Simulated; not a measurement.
# CaFe2O3 (Fe on 67 % of the Ca sites, one arrangement): spectral function in the small cell's zone

Aim: the bands of CaFe2O3 (Fe on 67 % of the Ca sites, one arrangement) unfolded onto the small cell's zone, to see what the second element does to them.

Method: DFT, LDA+U, plane-wave PAW, default files, scalar-relativistic, in the first sound run; inputs show where later runs differ.

The structure was built from a prototype and need not be the compound's stable phase.

In doubt: warnings of the run leave room for a lower electronic state, so energies may not be the lowest and differences between runs may mislead.

### Step 1. Starting point

Symmetry: C2/c, No. 15, monoclinic system. Conventional cell: a = 5.433 Å, b = 9.411 Å, c = 5.433 Å, α = 90.00°, β = 109.47°, γ = 90.00°. Fe has 6 O at 2.22 Å nearest. Nearest to Fe lie 6 O at 2.22 Å. Nearest to Ca lie 6 O at 2.22 Å. O has 4 Fe at 2.22 Å and 2 Ca at 2.22 Å nearest. Nearest to O lie 4 Fe at 2.22 Å and 2 Ca at 2.22 Å. It derives from CaO. How the cell was made: substitutional alloy; site: Ca; solute: Fe; fraction 0.6667; sites picked by the rule 'clustered', which a small cell need not show; lattice typed at the start. Farther neighbours and most contacts between anions are not listed.

### Step 2. Relaxing the atoms

Atoms near a foreign or missing neighbour move off the ideal sites, so they are relaxed first.

Contents of input.yaml:

```yaml
crystal:
  lattice:
    - [2.218175, -2.218175, -4.43635]
    - [2.218175, 4.43635, 2.218175]
    - [2.218175, -2.218175, 4.43635]
  atoms:
    - { symbol: Fe, position: [0.6666666667, 0.3333333333, 0.0], spin: 3.0 }
    - { symbol: Fe, position: [0.5, 0.0, 0.5], spin: 3.0 }
    - { symbol: Fe, position: [0.8333333333, 0.6666666667, 0.5], spin: 3.0 }
    - { symbol: Fe, position: [0.0, 0.0, 0.0], spin: 3.0 }
    - { symbol: Ca, position: [0.3333333333, 0.6666666667, 0.0] }
    - { symbol: Ca, position: [0.1666666667, 0.3333333333, 0.5] }
    - { symbol: O, position: [0.75, 0.0, 0.25] }
    - { symbol: O, position: [0.5833333333, 0.6666666667, 0.75] }
    - { symbol: O, position: [0.9166666667, 0.3333333333, 0.75] }
    - { symbol: O, position: [0.0833333333, 0.6666666667, 0.25] }
    - { symbol: O, position: [0.4166666667, 0.3333333333, 0.25] }
    - { symbol: O, position: [0.25, 0.0, 0.75] }
magnetization:
  spin_polarized: true
kpoints:
  mp_grid: { grid: [6, 6, 4] }
scf:
  occupations: { method: fermi_dirac, width: 0.02 }
  n_extra_bands: 11
hamiltonian:
  xc: lda
  pseudopotentials: { kind: paw }
  hubbard: [{ species: Fe, l: d, u_eff: 5.3 }]
output:
  forces: true
relax:
  f_tol: 0.04
  max_steps: 40
```

Launch:

```console
dft run input.yaml --threads 4 --pin off --max-ram 12288MiB --backend cpu --events-out ev --progress --plain --runs-dir out
```

Numbers of over 12 decimals in the logs are rounded to 6 here.

Output:

```text
Warning: the band count 71 (scf.n_extra_bands) hosts the net moment |M| = 12.0000 μB (N_el = 120) but caps the reachable moment at 2·n_bands − N_el = 22.0000 μB, below the 80 bands that the automatic rule leaves for it — a moment growing past the seed, or the majority channel's smearing tail, pins there with fewer empty majority states than that count leaves; raise or omit scf.n_extra_bands unless the cap is intended
Fe: projections on atomic orbitals take those of the free atom [Ne] 3s2 3p6 3d6 4s2, of charge +0.00 (hamiltonian.pseudopotentials.projection_atoms); the dataset's partial waves leave at most 1.1e-6 of an orbital's norm unspanned inside its sphere
Ca: projections on atomic orbitals take those of the free atom [Ne] 3s2 3p6 4s2, of charge +0.00 (hamiltonian.pseudopotentials.projection_atoms); the dataset's partial waves leave at most 2.9e-7 of an orbital's norm unspanned inside its sphere
O: projections on atomic orbitals take those of the free atom [He] 2s2 2p4, of charge +0.00 (hamiltonian.pseudopotentials.projection_atoms); the dataset's partial waves leave at most 1.9e-8 of an orbital's norm unspanned inside its sphere
scf.n_extra_bands = 11 over 60 filled bands (N_el = 120.0): the run solves 71 bands
Engine: dft, x86_64-unknown-linux-gnu
Pseudopotentials: kind: paw
Pseudopotential: Fe, paw, valence charge 16, recommended cutoff 420 eV (normal), Fe.paw
Pseudopotential: Ca, paw, valence charge 10, recommended cutoff 420 eV (normal), Ca.paw
Pseudopotential: O, paw, valence charge 6, recommended cutoff 420 eV (normal), O.paw
Functional definition: SPW92
  exchange = slater_x
  correlation = pw_c
Crystal: 12 atoms, lattice volume = 130.969 Å³
Basis set: ecut = 420 eV, 2547 PW (Γ)
Bands: 71, of which v1, the nominal top of the filled ones, is band 60 counted from 1 (59 counted from 0)
Symmetry: 4 space group operations
Space group: C2/c (ITA 15), of the structure as read, at distance tolerance 5.1e-5 Å
Magnetic group: BNS 15.85 (UNI 92), of the structure as read, at distance tolerance 5.1e-5 Å
k-points: 47 of 144
Non-local potential: Fe, projectors of the file, l = 0: 3, l = 1: 2, l = 2: 3, l = 3: 1
Non-local potential: Ca, projectors of the file, l = 0: 3, l = 1: 2, l = 2: 2
Non-local potential: O, projectors of the file, l = 0: 2, l = 1: 2, l = 2: 1
PAW form: soft (Blöchl's): semilocal exchange-correlation on the pseudo side does not see the compensation charge
PAW frozen core: Fe, regenerated for the run's functional, and the local potential with it (the file was generated under x = pbe(κ = 0.804, μ = 0.219515), c = pbe(β = 0.066725))
PAW frozen core: Ca, regenerated for the run's functional, and the local potential with it (the file was generated under x = pbe(κ = 0.804, μ = 0.219515), c = pbe(β = 0.066725))
PAW frozen core: O, regenerated for the run's functional, and the local potential with it (the file was generated under x = pbe(κ = 0.804, μ = 0.219515), c = pbe(β = 0.066725))
PAW one-centre angular grid: Fe, 590 points (default); XC on 64 Gauss nodes
PAW one-centre angular grid: Ca, 110 points (default); XC on 64 Gauss nodes
PAW one-centre angular grid: O, 110 points (default); XC on 64 Gauss nodes
Initial density: superposition of atomic densities (chi_scale 0.1, normalization cell, long waves kept (reshape's long-wave potential 0.01 eV rms))
Starting moments: Σ|m| = 12 μB on 4 of 12 sites
Initial wavefunctions: pseudopotential atomic-orbital guess
Functional: x = slater, c = lda
SCF iter   1: F=—  HF=-24552.861934 eV  |F-HF|=—  |Δ(HF+E_count)|=         —  Δρ=1.15e-1 (↑1.15e-1 ↓7.67e-2)  dr2=2.44e1  dr2_m=5.43e0  M=16.000 μB ∫|m|=16.001 μB  β_m=1.00  ethr=3.10e-3  ⟨swp⟩=7.1  Hψ=28065  notcnv=0
preconditioner: auto → Kerker (q_TF=auto, 2.689 Å⁻¹)  [metal: Δε(μ)=0.002 eV  Ē_g=10.063 eV  σ=0.020 eV  W_gap=0.03  n_scr=40 (ndim 8)  ℏωp=29.7 eV  f_vac=0.000  D(μ)=12.40/eV (n_scr^D=160)]
spin=Collinear: Kerker preconditioning applied to the charge; magnetization (m = ρ↑ − ρ↓) channel mixes plain (no charge-response kernel on spin).
SCF iter   2: F=—  HF=-24548.967815 eV  |F-HF|=—  |Δ(HF+E_count)|=    3.89e0  Δρ=3.57e-2 (↑3.57e-2 ↓3.20e-2)  dr2=5.52e0  dr2_m=5.87e-1  M=16.000 μB ∫|m|=16.192 μB  β_m=1.00  ethr=3.10e-3  ⟨swp⟩=3.0  Hψ=15709  notcnv=0  defer=130
SCF iter   3: F=—  HF=-24548.898758 eV  |F-HF|=—  |Δ(HF+E_count)|=   6.91e-2  Δρ=2.25e-2 (↑1.80e-2 ↓2.25e-2)  dr2=3.31e0  dr2_m=5.48e-2  M=16.000 μB ∫|m|=16.214 μB  β_m=1.00  ethr=3.10e-3  ⟨swp⟩=2.5  Hψ=9196  notcnv=0  defer=127
SCF iter   4: F=—  HF=-24548.962572 eV  |F-HF|=—  |Δ(HF+E_count)|=   6.38e-2  Δρ=6.29e-2 (↑8.03e-3 ↓6.29e-2)  dr2=6.97e0  dr2_m=1.04e0  M=16.000 μB ∫|m|=16.143 μB  β_m=0.30  ethr=2.75e-3  ⟨swp⟩=4.0  Hψ=15078  notcnv=0  defer=128
SCF iter   5: F=—  HF=-24549.436833 eV  |F-HF|=—  |Δ(HF+E_count)|=   4.74e-1  Δρ=5.97e-2 (↑9.97e-3 ↓5.97e-2)  dr2=7.06e0  dr2_m=8.29e-1  M=16.000 μB ∫|m|=16.136 μB  β_m=0.30  ethr=2.75e-3  ⟨swp⟩=2.4  Hψ=8903  notcnv=0  defer=113
SCF iter   6: F=—  HF=-24549.707319 eV  |F-HF|=—  |Δ(HF+E_count)|=   2.70e-1  Δρ=4.51e-2 (↑8.97e-3 ↓4.51e-2)  dr2=2.25e0  dr2_m=6.56e-1  M=16.000 μB ∫|m|=16.118 μB  β_m=0.30  ethr=2.75e-3  ⟨swp⟩=2.8  Hψ=9860  notcnv=0  defer=113
SCF iter   7: F=—  HF=-24550.649547 eV  |F-HF|=—  |Δ(HF+E_count)|=   9.42e-1  Δρ=3.36e-2 (↑5.23e-3 ↓3.36e-2)  dr2=6.20e-1  dr2_m=3.92e-1  M=16.000 μB ∫|m|=16.081 μB  β_m=0.30  ethr=1.88e-3  ⟨swp⟩=2.1  Hψ=8721  notcnv=0  defer=111
SCF iter   8: F=—  HF=-24551.597725 eV  |F-HF|=—  |Δ(HF+E_count)|=   9.48e-1  Δρ=2.21e-2 (↑8.89e-3 ↓2.21e-2)  dr2=1.38e-1  dr2_m=2.76e-1  M=16.000 μB ∫|m|=16.055 μB  β_m=0.30  ethr=5.16e-4  ⟨swp⟩=3.4  Hψ=13631  notcnv=0  defer=111
Mixer restart at iter 8: flushing history
spin-set hold released at iteration 8 (site moments contracting): the magnetisation degrees of freedom join the quasi-Newton model from the next iteration; the mixer history was flushed
SCF iter   9: F=—  HF=-24561.498854 eV  |F-HF|=—  |Δ(HF+E_count)|=         —  Δρ=7.24e-2 (↑6.27e-3 ↓7.24e-2)  dr2=1.63e0  dr2_m=1.50e0  M=16.000 μB ∫|m|=16.042 μB  β_m=1.00  ethr=1.15e-4  ⟨swp⟩=2.1  Hψ=8898  notcnv=0  defer=111
Mixer restart at iter 9: flushing history
SCF iter  10: F=—  HF=-24552.996557 eV  |F-HF|=—  |Δ(HF+E_count)|=    8.50e0  Δρ=7.81e-3 (↑4.63e-3 ↓7.81e-3)  dr2=1.36e-1  dr2_m=8.22e-3  M=16.000 μB ∫|m|=16.014 μB  β_m=0.30  ethr=4.17e-5  ⟨swp⟩=5.4  Hψ=20033  notcnv=0  defer=110
[...]
Stability of the state it starts from, as read at its close in the collinear treatment: not read negative (Ritz values of 1 − χ₀K, real part plus size of imaginary part, from 0.048 to 0.16, by its mixing steps under the symmetry group of the SCF that read it); its run was given moments
iter 1 solved again at ethr=2.16e-7 eV; its pass at ethr=3.10e-3 eV (dr2=2.60e-4 eV) is discarded
SCF iter   1: F=—  HF=-24553.718082 eV  |F-HF|=—  |Δ(HF+E_count)|=         —  Δρ=6.30e-6 (↑1.99e-6 ↓6.30e-6)  dr2=2.50e-8  dr2_m=1.11e-8  M=16.000 μB ∫|m|=16.013 μB  β_m=0.30  ethr=2.16e-7  ⟨swp⟩=3.0  Hψ=44747  notcnv=0
eigensolver tolerance schedule: the retry pair's looser diagonalisation over-reported the residual by 10373.22 of it (diagonalisation noise at 2.62 of the residual, at the tolerance the schedule requests for it); recorded, not acted on — ethr = c·dr2/N_el stays at c = 1.0e-1
preconditioner: auto → Resta (q_TF=auto, 2.689 Å⁻¹)  ε∞=7.1  [insulator: Δε(μ)=2.209 eV  Ē_g=12.071 eV  σ=0.020 eV  W_gap=1.00  n_scr=40 (ndim 8)  ℏωp=29.7 eV  f_vac=0.000  D(μ)=0.00/eV (n_scr^D=0)  ε∞_Penn≈7.1]
spin=Collinear: Resta preconditioning applied to the charge; magnetization (m = ρ↑ − ρ↓) channel mixes plain (no charge-response kernel on spin).
SCF iter   2: F=—  HF=-24553.718080 eV  |F-HF|=—  |Δ(HF+E_count)|=   2.63e-6  Δρ=6.01e-6 (↑9.44e-7 ↓6.01e-6)  dr2=1.70e-8  dr2_m=1.04e-8  M=16.000 μB ∫|m|=16.013 μB  β_m=0.65  ethr=2.09e-11  ⟨swp⟩=3.1  Hψ=17854  notcnv=0
SCF iter   3: F=-24553.718080 eV  HF=-24553.718080 eV  |F-HF|=3.44e-8  |Δ(HF+E_count)|=   8.78e-8  Δρ=5.57e-6 (↑8.58e-7 ↓5.57e-6)  dr2=1.29e-8  dr2_m=8.99e-9  M=16.000 μB ∫|m|=16.013 μB  ethr=1.42e-11  ⟨swp⟩=1.1  Hψ=17517  notcnv=0
SCF 1 converged in 3 iterations: F = -24553.718080 eV  dr2 = 1.29e-8
iter 1 solved again at ethr=1.07e-11 eV; its pass at ethr=8.33e-7 eV (dr2=1.29e-8 eV) is discarded
SCF iter   1: F=—  HF=-24553.718080 eV  |F-HF|=—  |Δ(HF+E_count)|=         —  Δρ=5.57e-6 (↑8.57e-7 ↓5.57e-6)  dr2=1.29e-8  dr2_m=8.99e-9  M=16.000 μB ∫|m|=16.013 μB  ethr=1.07e-11  ⟨swp⟩=1.0  Hψ=31903  notcnv=0
spin=Collinear: Resta preconditioning applied to the charge; magnetization (m = ρ↑ − ρ↓) channel mixes plain (no charge-response kernel on spin).
SCF iter   2: F=—  HF=-24553.718081 eV  |F-HF|=—  |Δ(HF+E_count)|=   8.17e-7  Δρ=2.06e-5 (↑1.38e-5 ↓2.06e-5)  dr2=1.11e-6  dr2_m=5.79e-8  M=16.000 μB ∫|m|=16.013 μB  ethr=8.33e-7  ⟨swp⟩=1.0  Hψ=21565  notcnv=0
SCF iter   3: F=-24553.718081 eV  HF=-24553.718081 eV  |F-HF|=1.43e-8  |Δ(HF+E_count)|=   1.27e-9  Δρ=2.39e-6 (↑2.39e-6 ↓1.67e-6)  dr2=1.63e-8  dr2_m=1.04e-9  M=16.000 μB ∫|m|=16.013 μB  ethr=8.33e-11  ⟨swp⟩=1.8  Hψ=19039  notcnv=0
iter 1 solved again at ethr=1.07e-11 eV; its pass at ethr=8.33e-7 eV (dr2=1.29e-8 eV) is discarded
SCF iter   1: F=—  HF=-24553.718080 eV  |F-HF|=—  |Δ(HF+E_count)|=         —  Δρ=5.57e-6 (↑8.57e-7 ↓5.57e-6)  dr2=1.29e-8  dr2_m=8.99e-9  M=16.000 μB ∫|m|=16.013 μB  ethr=1.07e-11  ⟨swp⟩=1.0  Hψ=51621  notcnv=0
spin=Collinear: Resta preconditioning applied to the charge; magnetization (m = ρ↑ − ρ↓) channel mixes plain (no charge-response kernel on spin).
SCF iter   2: F=—  HF=-24553.718080 eV  |F-HF|=—  |Δ(HF+E_count)|=   7.65e-7  Δρ=1.25e-5 (↑1.09e-5 ↓1.25e-5)  dr2=5.56e-7  dr2_m=1.59e-8  M=16.000 μB ∫|m|=16.013 μB  ethr=8.33e-7  ⟨swp⟩=1.0  Hψ=34881  notcnv=0
SCF iter   3: F=-24553.718081 eV  HF=-24553.718081 eV  |F-HF|=4.86e-9  |Δ(HF+E_count)|=   2.32e-8  Δρ=2.10e-6 (↑1.66e-6 ↓2.10e-6)  dr2=8.90e-9  dr2_m=1.26e-9  M=16.000 μB ∫|m|=16.013 μB  ethr=8.33e-11  ⟨swp⟩=1.0  Hψ=27575  notcnv=0
a single-point calculation of the run's input, under the relaxation's own `scf.mixing.negative_modes` where the relaxation goes by `scf.lower_state_search: light` itself or types `scf.max_iter`, was made at the relaxed geometry, from the density of the relaxation's final state, in 9 SCF iterations in all. It converged -0.0 meV from the relaxation's final energy, with moments (3.41, 3.44, 3.41, 3.44, 0.00, 0.00, 0.12, [...]
SCF converged after 11 iterations
Magnetization: 16.0000 μB (68.0000 up, 52.0000 down)
Absolute magnetization: 16.0140 μB (∫|ρ↑−ρ↓|, with the PAW one-centre terms)
Spin contamination: 0.0270 ħ² per cell (⟨S²⟩ above its minimum at these occupations)
Per-site moments (μB) at R_I (Å): [(3.414097, 0.858877), (3.435245, 0.871910), (3.414097, 0.858877), (3.435245, 0.871910), (0.00156215, 0.909015), (0.00156215, 0.909015), (0.119893, 0.904818), (0.140469, 0.858877), (0.140469, 0.858877), (0.140469, 0.858877), (0.140469, 0.858877), (0.119893, 0.904818)]
Free energy (F): -24553.718080 eV
Harris-Foulkes:  -24553.718080 eV  (|F-HF|=3.36e-8)
Internal energy: -24553.718080 eV  (E = F + TS)
E sigma→0 (E₀):  -24553.718080 eV
Fermi energy:    12.565215 eV
--- Per-component energies (eV) ---
  E_band       = -1365.080260
  E_kinetic    = 2969.440641
  E_local      = -12942.661775  (includes V_loc(G=0)·N_el)
  E_nonlocal   = 1377.872054
  E_hartree    = 5177.640941
  E_xc         = -1163.448130
  E_vxc        = -1492.169103  (∫ρ·V_xc dr)
  E_hubbard    = 3.276674  (on-site DFT+U / exact-exchange correction)
  E_vhub       = -59.831149  (the Hubbard potential's part of the band-sum identity)
  E_paw        = -7757.481923  (= ΣΔE_a)
  E_vpaw       = -1573.033122  (= ΣTr[D̂ρ^β])
  E_aug_tail   = 0.017907  (compensation charges beyond the density's cutoff)
  E_ewald      = -12221.128472
  E_core_change = 2.754003  (= ΣΔE_core)
  E_smearing   = -0.000000  (= −TS)
  E_closure    = -0.000000  (closes the sum)
  Σ components = -24553.718080   (vs F -24553.718080, Δ=0.00e0)
--- Forces (eV/Å), atoms counted from 1 ---
  atom   1  Fe    -0.00527081    -0.00527081     0.00000000
  atom   2  Fe     0.00575449     0.00575449     0.00000000
  atom   3  Fe     0.00527081     0.00527081    -0.00000000
  atom   4  Fe    -0.00575449    -0.00575449    -0.00000000
  atom   5  Ca    -0.02142180    -0.02142180     0.00000000
  atom   6  Ca     0.02142180     0.02142180    -0.00000000
  atom   7  O      0.00000000     0.00000000     0.00000000
  atom   8  O     -0.00071049     0.00064511     0.00172198
  atom   9  O      0.00071049    -0.00064511    -0.00172198
  atom  10  O      0.00064511    -0.00071049    -0.00172198
  atom  11  O     -0.00064511     0.00071049     0.00172198
  atom  12  O      0.00000000     0.00000000     0.00000000
  max |Σ_I F_I| component: 3.47e-18 eV/Å
--- Band table (eV; the first three rows and the last of 94) ---
  k-point 0 ↑: bands = [... 56 lower, 8.9543, 9.1197, 9.2556, 9.5692, 9.7799, 9.8159, 9.9989, 10.0430, ... 7 higher]
  k-point 1 ↑: bands = [... 56 lower, 8.7881, 8.9183, 9.2892, 9.4544, 9.5527, 9.7458, 9.9631, 10.2704, ... 7 higher]
  k-point 2 ↑: bands = [... 56 lower, 8.5319, 8.5319, 9.4722, 9.4722, 9.5791, 9.5791, 10.4765, 10.4765, ... 7 higher]
  k-point 46 ↓: bands = [... 56 lower, 15.0680, 15.1963, 15.2115, 15.4561, 15.4888, 15.5435, 15.7527, 15.9701, ... 7 higher]
--- Relaxed structure (8 steps of the walk, 8 accepted, 0 SCFs on fresh bases) ---
  F+E_penalty+E_count = -24553.71807965 eV   max|allowed force component| = 2.142e-2 eV/Å
  atoms:
    - { symbol: Fe, position: [0.662937, 0.325875, -2.7755575615628914e-17], spin: 3.0 }
    - { symbol: Fe, position: [0.504124, 0.00824843, 0.500000], spin: 3.0 }
    - { symbol: Fe, position: [0.837063, 0.674125, 0.500000], spin: 3.0 }
    - { symbol: Fe, position: [-0.00412422, -0.00824843, -2.606832908398697e-19], spin: 3.0 }
    - { symbol: Ca, position: [0.335520, 0.671040, -2.6068329084005314e-19], spin: 0.0 }
    - { symbol: Ca, position: [0.164480, 0.328960, 0.500000], spin: 0.0 }
    - { symbol: O, position: [0.750000, 0.0, 0.25], spin: 0.0 }
    - { symbol: O, position: [0.612468, 0.686617, 0.738276], spin: 0.0 }
    - { symbol: O, position: [0.887532, 0.313383, 0.761724], spin: 0.0 }
    - { symbol: O, position: [0.074149, 0.686617, 0.261724], spin: 0.0 }
    - { symbol: O, position: [0.425851, 0.313383, 0.238276], spin: 0.0 }
    - { symbol: O, position: [0.25, 0.0, 0.750000], spin: 0.0 }
```

It took 7.9 min on 4 threads of Intel Xeon Platinum 8559C (Emerald Rapids), shared host; peak memory 4 GiB.

The steps of the relaxation:

```
step  energy less that of the first step (eV)  largest force component (eV/Å)
   1                                   0.0000                          1.2216
   2                                  -0.3309                          0.3694
   3                                  -0.4015                          0.0938
   4                                  -0.4041                          0.0364
   5                                  -0.6831                          0.4299
   6                                  -0.7295                          0.2525
   7                                  -0.7568                          0.0551
   8                                  -0.7580                          0.0214
   8                                  -0.7580                          0.0214
```

The atoms that moved most (Å):

| atom | dx | dy | dz | length |
| --- | --- | --- | --- | --- |
| O9 | -0.083 | -0.050 | 0.137 | 0.168 |
| O8 | 0.083 | 0.050 | -0.137 | 0.168 |
| O11 | -0.050 | -0.083 | -0.137 | 0.168 |
| O10 | 0.050 | 0.083 | 0.137 | 0.168 |
| Fe2 | 0.027 | 0.027 | 0.000 | 0.039 |
| Fe4 | -0.027 | -0.027 | 0.000 | 0.039 |
| Fe1 | -0.025 | -0.025 | 0.000 | 0.035 |
| Fe3 | 0.025 | 0.025 | 0.000 | 0.035 |

A gap read on the k-mesh alone can miss the band edges.

This step gave:

```yaml
free_energy: -24553.7181 eV
fermi_energy: 12.57 eV
magnetization: 16.00 μB
absolute_magnetization: 16.01 μB
symmetry_operations: 4
gap_on_the_k_mesh: 2.209 eV
```

The relaxation ends 63 meV an atom lower, with a largest force component of 0.021 eV/Å.

[end of part 1 of 4]

[Logs are printed without paths, hosts, clocks, repeated set-up lines and the standing remarks that a program may print on its own settings, such as how far it seeks lower states.]

[Hosts, paths, dates, database ids (printed as entryN), source tags and the programs' standing remarks are cut or masked in the printed files.]

[Maps of the electrostatic potential energy from the program leave out the sawtooth potential of an applied field or a dipole correction, so their vacuum need not be flat; work functions include it.]
